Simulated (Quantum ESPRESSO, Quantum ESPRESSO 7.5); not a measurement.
# 1T-BiTeI, 1 layer against a metal electrode: a series in the charge of the slab

What law, if any, do the results for 1T-BiTeI, 1 layer against a metal electrode follow against the charge of the slab?

Program: Quantum ESPRESSO 7.5. Level of theory: plane-wave DFT, PBE, GBRV ultrasoft pseudopotentials (geometry by pw.x at PBE-D3(BJ), GBRV ultrasoft). Results are calculated unless marked as measured.

## (1) The structure

The cell holds 3 atoms: 1 I, 1 Bi and 1 Te. Cell: a = 4.377 Å, b = 4.377 Å, c = 19.226 Å, α = 90.0°, β = 90.0°, γ = 120.0°. It derives from BiTeI. Vacuum lies along c.

Set-up: The slab is relaxed neutral under PBE-D3(BJ), then held. ESM with bc3: vacuum below and a metal electrode about 6 Å above the top atoms. Fermi-Dirac smearing of 0.004 Ry and a dense mesh. Charges are set per cell from the starting area.

Members 2, 3, 4.5, 6, 7 and 8 took the same steps and show in the table alone.

This sheet is a model structure: its symmetry is held, and its stability is not tested here.

## (2) Relaxing cell and ions of the reference

What the set-up leaves free in this member is relaxed.

ref.relax.in

```
&control
  prefix = 'ref.relax'
  outdir = './out'
  pseudo_dir = './pseudo'
  nstep = 80
  forc_conv_thr = 0.0004
  calculation = 'vc-relax'
  etot_conv_thr = 1e-06
/
&system
  ibrav = 0
  nat = 3
  ntyp = 3
  ecutwfc = 50
  ecutrho = 250
  vdw_corr = 'grimme-d3'
  dftd3_version = 4
  occupations = 'smearing'
  smearing = 'fd'
  degauss = 0.004
/
&electrons
  conv_thr = 1e-09
  mixing_beta = 0.4
  electron_maxstep = 120
  mixing_mode = 'plain'
/
&ions
/
&cell
  cell_dofree = '2Dxy'
  press_conv_thr = 0.3
/
ATOMIC_SPECIES
  I   126.9045  i_pbe_v1.uspp.F.UPF
  Bi  208.9804  bi_pbe_v1.uspp.F.UPF
  Te  127.6000  te_pbe_v1.uspp.F.UPF
CELL_PARAMETERS angstrom
  4.37725000000000 0.00000000000000 0.00000000000000
  -2.18862500000000 3.79080969871543 0.00000000000000
  0.00000000000000 0.00000000000000 19.22564813856289
ATOMIC_POSITIONS crystal
  I   0.666666666700 0.333333333300 0.416110808975
  Bi  0.000000000000 0.000000000000 0.503757402857
  Te  0.333333333300 0.666666666700 0.583889191025
K_POINTS automatic
  6 6 1 0 0 0
```

Launch:

```console
$ OMP_NUM_THREADS=1 mpirun -n 4 pw.x -nk 2 -in ref.relax.in > ref.relax.out
```

Output:

```text
Program PWSCF v.7.5 starts
[citation notice left out]

     Parallel version (MPI & OpenMP), running on       4 processor cores
     Number of MPI processes:                 4
     Threads/MPI process:                     1

     MPI processes distributed on     1 nodes
[...]
Current dimensions of program PWSCF are:
     Max number of different atomic species (ntypx) = 10
     Max number of k-points (npk) =  40000
     Max angular momentum in pseudopotentials (lmaxx) =  4
     Message from routine setup:
     using ibrav=0 with symmetry is DISCOURAGED, use correct ibrav instead

     K-points division:     npool     =       2
     R & G space division:  proc/nbgrp/npool/nimage =       2
     Subspace diagonalization in iterative solution of the eigenvalue problem:
     a serial algorithm will be used

     Parallelization info
     --------------------
     sticks:   dense  smooth     PW     G-vecs:    dense   smooth      PW
     Min         581     477    132                71789    51455    7879
     Max         584     478    133                71794    51458    7880
     Sum        1165     955    265               143583   102913   15759

     Using Slab Decomposition

     bravais-lattice index     =            0
     lattice parameter (alat)  =       8.2718  a.u.
     unit-cell volume          =    2152.8359 (a.u.)^3
     number of atoms/cell      =            3
     number of atomic types    =            3
     number of electrons       =        28.00
     number of Kohn-Sham states=           18
     kinetic-energy cutoff     =      50.0000  Ry
     charge density cutoff     =     250.0000  Ry
     scf convergence threshold =      1.0E-09
     mixing beta               =       0.4000
     number of iterations used =            8  plain     mixing
     energy convergence thresh.=      1.0E-06
     force convergence thresh. =      4.0E-04
     press convergence thresh. =      3.0E-01
     Exchange-correlation= SLA  PW   PBE  PBE
                           (   1   4   3   4   0   0   0)
     nstep                     =           80

     celldm(1)=   8.271804  celldm(2)=   0.000000  celldm(3)=   0.000000
     celldm(4)=   0.000000  celldm(5)=   0.000000  celldm(6)=   0.000000

     crystal axes: (cart. coord. in units of alat)
               a(1) = (   1.000000   0.000000   0.000000 )
               a(2) = (  -0.500000   0.866025   0.000000 )
               a(3) = (   0.000000   0.000000   4.392175 )

     reciprocal axes: (cart. coord. in units 2 pi/alat)
               b(1) = (  1.000000  0.577350 -0.000000 )
               b(2) = (  0.000000  1.154701  0.000000 )
               b(3) = (  0.000000 -0.000000  0.227678 )

     PseudoPot. # 1 for I  read from file:
     ./pseudo/i_pbe_v1.uspp.F.UPF
     Pseudo is Ultrasoft + core correction, Zval =  7.0
     Generated by new atomic code, or converted to UPF format
     Using radial grid of  893 points,  6 beta functions with:
                l(1) =   0
                l(2) =   0
                l(3) =   1
                l(4) =   1
                l(5) =   2
                l(6) =   2
     Q(r) pseudized with  8 coefficients,  rinner =    1.500   1.500   1.500
                                                       1.500   1.500

     PseudoPot. # 2 for Bi read from file:
     ./pseudo/bi_pbe_v1.uspp.F.UPF
     Pseudo is Ultrasoft + core correction, Zval = 15.0
     Generated by new atomic code, or converted to UPF format
     Using radial grid of  899 points,  6 beta functions with:
                l(1) =   0
                l(2) =   0
                l(3) =   1
                l(4) =   1
                l(5) =   2
                l(6) =   2
     Q(r) pseudized with  6 coefficients,  rinner =    1.000   1.000   1.000
                                                       1.000   1.000

     PseudoPot. # 3 for Te read from file:
     ./pseudo/te_pbe_v1.uspp.F.UPF
     Pseudo is Ultrasoft + core correction, Zval =  6.0
     Generated by new atomic code, or converted to UPF format
     Using radial grid of  891 points,  5 beta functions with:
                l(1) =   0
                l(2) =   0
                l(3) =   1
                l(4) =   1
                l(5) =   2
     Q(r) pseudized with  6 coefficients,  rinner =    1.800   1.800   1.800
                                                       1.800   1.800

     atomic species   valence    mass     pseudopotential
     I                 7.00   126.90450     I ( 1.00)
     Bi               15.00   208.98040     Bi( 1.00)
     Te                6.00   127.60000     Te( 1.00)

      6 Sym. Ops. (no inversion) found

   Cartesian axes

     site n.     atom                  positions (alat units)
         1        I      tau(   1) = (   0.5000000   0.2886751   1.8276315  )
         2        Bi     tau(   2) = (   0.0000000   0.0000000   2.2125907  )
         3        Te     tau(   3) = (  -0.0000000   0.5773503   2.5645435  )

     --------------------------------------------
     DFT-D3 Dispersion Correction (3-body terms):
     --------------------------------------------
       Reference C6 values for interpolation:

         atom   Coordination number   C6
         Te         0.000           851.07
         Te         0.981           850.20
         Te         1.964           837.16
         I          0.000           703.93
         I          0.997           717.00
         Bi         0.000          1235.06
         Bi         0.982          1188.09
         Bi         1.966          1132.10
         Bi         2.950          1067.76

       Values used:

         atom   Coordination number  R0_AB[au]  C6      C8
         I          3.292            3.532    717.00  65856.01
         Bi         6.036            3.890   1067.76 147315.96
         Te         3.117            3.676    837.16  84978.06

         Molecular C6 ( Ry / a.u.^6 ) =      7805.74

     number of k points=     7  Fermi-Dirac smearing, width (Ry)=  0.0040
                       cart. coord. in units 2pi/alat
        k(    1) = (   0.0000000   0.0000000   0.0000000), wk =   0.0555556
        k(    2) = (   0.0000000   0.1924501   0.0000000), wk =   0.3333333
        k(    3) = (   0.0000000   0.3849002   0.0000000), wk =   0.3333333
        k(    4) = (   0.0000000  -0.5773503   0.0000000), wk =   0.1666667
        k(    5) = (   0.1666667   0.2886751   0.0000000), wk =   0.3333333
        k(    6) = (   0.1666667   0.4811252   0.0000000), wk =   0.6666667
        k(    7) = (   0.3333333   0.5773503   0.0000000), wk =   0.1111111

[...]
Check: negative core charge=   -0.000001

     negative rho (up, down):  4.453E-02 0.000E+00

     total cpu time spent up to now is       43.4 secs

     per-process dynamical memory:    67.0 Mb

[...]
!    total energy              =    -277.55691697 Ry
[...]
Total force =     0.037548     Total SCF correction =     0.000030
[...]
number of bfgs steps    =   3
[...]
new trust radius        =       0.1804216593 bohr
[...]
!    total energy              =    -277.56225242 Ry
[...]
Total force =     0.008804     Total SCF correction =     0.000072
[...]
number of bfgs steps    =   4
[...]
new trust radius        =       0.0383058803 bohr
[...]
!    total energy              =    -277.56250812 Ry
[...]
Total force =     0.003710     Total SCF correction =     0.000011
[...]
number of bfgs steps    =   5
[...]
new trust radius        =       0.0214653998 bohr
[...]
!    total energy              =    -277.56265304 Ry
[...]
Total force =     0.001512     Total SCF correction =     0.000018
[...]
number of bfgs steps    =   6
[...]
new trust radius        =       0.0236119398 bohr
[...]
!    total energy              =    -277.56287663 Ry
[...]
Total force =     0.001168     Total SCF correction =     0.000009
[...]
number of bfgs steps    =   7
[...]
new trust radius        =       0.0354179097 bohr
[...]
!    total energy              =    -277.56327082 Ry
[...]
Total force =     0.003263     Total SCF correction =     0.000001
[...]
number of bfgs steps    =   8
[...]
new trust radius        =       0.0531268645 bohr
[...]
!    total energy              =    -277.56373381 Ry
[...]
Total force =     0.004838     Total SCF correction =     0.000009
[...]
number of bfgs steps    =   9
[...]
new trust radius        =       0.0796902968 bohr
[...]
!    total energy              =    -277.56419206 Ry
[...]
Total force =     0.005056     Total SCF correction =     0.000005
[...]
number of bfgs steps    =  10
[...]
new trust radius        =       0.0533737637 bohr
[...]
!    total energy              =    -277.56436212 Ry
[...]
Total force =     0.002977     Total SCF correction =     0.000016
[...]
number of bfgs steps    =  11
[...]
new trust radius        =       0.0124390388 bohr
[...]
!    total energy              =    -277.56439533 Ry
[...]
Total force =     0.001149     Total SCF correction =     0.000007
[...]
number of bfgs steps    =  12
[...]
new trust radius        =       0.0089960330 bohr
[...]
!    total energy              =    -277.56440099 Ry
[...]
Total force =     0.000351     Total SCF correction =     0.000002
[...]
number of bfgs steps    =  13
[...]
new trust radius        =       0.0014998859 bohr
[...]
Self-consistent Calculation

     iteration #  1     ecut=    50.00 Ry     beta= 0.40
     Davidson diagonalization with overlap
     ethr =  1.00E-06,  avg # of iterations =  2.0

     Threshold (ethr) on eigenvalues was too large:
     Diagonalizing with lowered threshold

     Davidson diagonalization with overlap
     ethr =  4.04E-10,  avg # of iterations =  5.3

     negative rho (up, down):  3.935E-02 0.000E+00

     total cpu time spent up to now is      207.2 secs

     total energy              =    -277.56440117 Ry
     estimated scf accuracy    <       0.00000003 Ry

[...]
iteration #  6     ecut=    50.00 Ry     beta= 0.40
[...]
negative rho (up, down):  3.935E-02 0.000E+00

[...]
End of self-consistent calculation

          k = 0.0000 0.0000 0.0000 ( 12885 PWs)   bands (ev):

   -24.2714 -24.2714 -24.2648 -24.2594 -24.2594 -14.3936 -13.0120  -9.8201
    -3.5340  -2.7447  -2.7447  -2.1995  -2.1069  -2.1069  -0.1090   0.5560
     0.5560   3.1793

          k =-0.0000 0.1941 0.0000 ( 12836 PWs)   bands (ev):

   -24.2731 -24.2678 -24.2628 -24.2612 -24.2596 -14.1963 -12.8970 -10.0121
    -4.0999  -3.4679  -3.1660  -2.8586  -2.1656  -1.7761   0.2806   0.9241
     1.1167   3.5237

          k =-0.0000 0.3882 0.0000 ( 12860 PWs)   bands (ev):

   -24.2776 -24.2655 -24.2632 -24.2575 -24.2570 -13.7029 -12.6160 -10.6053
    -5.1516  -4.1355  -3.7404  -2.8990  -2.4357  -2.3647   0.5718   1.3415
     1.5431   3.3885

          k = 0.0000-0.5822 0.0000 ( 12846 PWs)   bands (ev):

   -24.2802 -24.2670 -24.2630 -24.2543 -24.2543 -13.3722 -12.3896 -11.0997
    -5.5594  -4.2796  -3.9669  -3.1449  -2.5493  -2.4666   0.5736   1.4334
     1.4578   3.1004

          k = 0.1681 0.2911 0.0000 ( 12881 PWs)   bands (ev):

   -24.2745 -24.2658 -24.2636 -24.2609 -24.2570 -13.8461 -12.6934 -10.4171
    -4.6554  -4.4516  -3.5433  -2.9044  -2.6295  -1.8688   0.7258   1.2166
     1.5165   3.8063

          k = 0.1681 0.4852 0.0000 ( 12844 PWs)   bands (ev):

   -24.2766 -24.2654 -24.2646 -24.2580 -24.2543 -13.3979 -12.3560 -11.0884
    -5.3147  -4.6760  -4.1661  -3.0998  -2.7092  -2.2134   0.9946   1.3640
     1.6407   3.7575

[...]
the Fermi energy is    -0.8893 ev

!    total energy              =    -277.56440118 Ry
     estimated scf accuracy    <          6.9E-12 Ry
     smearing contrib. (-TS)   =      -0.00000000 Ry
     internal energy E=F+TS    =    -277.56440118 Ry

     The total energy is F=E-TS. E is the sum of the following terms:
     one-electron contribution =    -627.34630019 Ry
     hartree contribution      =     319.78927939 Ry
     xc contribution           =    -127.41463885 Ry
     ewald contribution        =     157.46727046 Ry
     DFT-D3 Dispersion         =      -0.06001198 Ry

     convergence has been achieved in   6 iterations

     negative rho (up, down):  3.935E-02 0.000E+00

     Forces acting on atoms (cartesian axes, Ry/au):

     atom    1 type  1   force =     0.00000000   -0.00000000    0.00003013
     atom    2 type  2   force =     0.00000000   -0.00000000   -0.00017086
     atom    3 type  3   force =     0.00000000    0.00000000    0.00014073

     Total force =     0.000223     Total SCF correction =     0.000000

     Computing stress (Cartesian axis) and pressure

     negative rho (up, down):  3.935E-02 0.000E+00
          total   stress  (Ry/bohr**3)                   (kbar)     P=        0.00
   0.00000011   0.00000000  -0.00000000            0.02        0.00       -0.00
  -0.00000000   0.00000011   0.00000000           -0.00        0.02        0.00
  -0.00000000   0.00000000  -0.00000012           -0.00        0.00       -0.02

     Energy error            =      1.9E-07 Ry
     Gradient error          =      1.7E-04 Ry/Bohr
     Cell gradient error     =      1.6E-02 kbar

     bfgs converged in  15 scf cycles and  14 bfgs steps
     (criteria: energy <  1.0E-06 Ry, force <  4.0E-04 Ry/Bohr, cell <  3.0E-01 kbar)

     End of BFGS Geometry Optimization

     Final enthalpy           =    -277.5644011811 Ry

     File ./out/ref.relax.bfgs deleted, as requested
Begin final coordinates
     new unit-cell volume =   2116.81
```

Wall time 4 min (4 MPI ranks of Arm Neoverse V2, shared host); peak memory 0.83 GiB.

Relaxation path:

```
step  energy less that of the first step (eV)  largest force (eV/Å)  volume (Å³)
   1                                   0.0000                1.8743       319.02
   2                                  -0.1271                1.5428       321.11
   3                                  -0.2373                1.2071       323.25
   4                                  -0.3510                0.7531       326.19
   5                                  -0.4236                0.1720       330.06
   6                                  -0.4271                0.0687       330.38
   7                                  -0.4291                0.0310       329.97
   8                                  -0.4321                0.0217       328.88
   9                                  -0.4375                0.0684       326.41
  10                                  -0.4438                0.1015       322.73
  11                                  -0.4500                0.1061       317.24
  12                                  -0.4523                0.0623       313.59
  13                                  -0.4528                0.0226       313.28
  14                                  -0.4529                0.0072       313.58
  15                                  -0.4529                0.0044       313.68
  16                                  -0.4529                0.0043       313.68
```

```
cell as run  before  after  change
      a (Å)   4.377  4.340  -0.8 %
      b (Å)   4.377  4.340  -0.8 %
```

The atoms that moved most (Å, along periodic axes as changes of fractional coordinates times the final cell, across vacuum about the mean position):

```
atom     dx     dy      dz  length
  I1  0.000  0.000  -0.331   0.331
 Te3  0.000  0.000   0.261   0.261
 Bi2  0.000  0.000   0.070   0.070
```

Final coordinates:

```
CELL_PARAMETERS angstrom
4.34047 0.00000 0.00000
-2.17024 3.75896 0.00000
0.00000 0.00000 19.22565
ATOMIC_POSITIONS crystal
I 0.66667 0.33333 0.39890
Bi 0.00000 0.00000 0.50740
Te 0.33333 0.66667 0.59746
```

 The last row is no step: it is a fresh SCF in the final cell with a new plane-wave basis, -0 meV from the row before.

This step gave:

| Item | Value |
| --- | --- |
| free energy | -3776.4561 eV |
| Fermi energy | -0.8894 eV |

(Part 1 of 3 ends here.)

[Logs are printed without paths, hosts, clocks, repeated set-up lines and the standing remarks that a program may print on its own settings, such as how far it seeks lower states.]

[Hosts, paths, dates, database ids (printed as entryN), source tags and the programs' standing remarks are cut or masked in the printed files.]

[Maps of the electrostatic potential energy from the unnamed code leave out the sawtooth potential of an applied field or a dipole correction, so their vacuum need not be flat; planar profiles and work functions include it.]
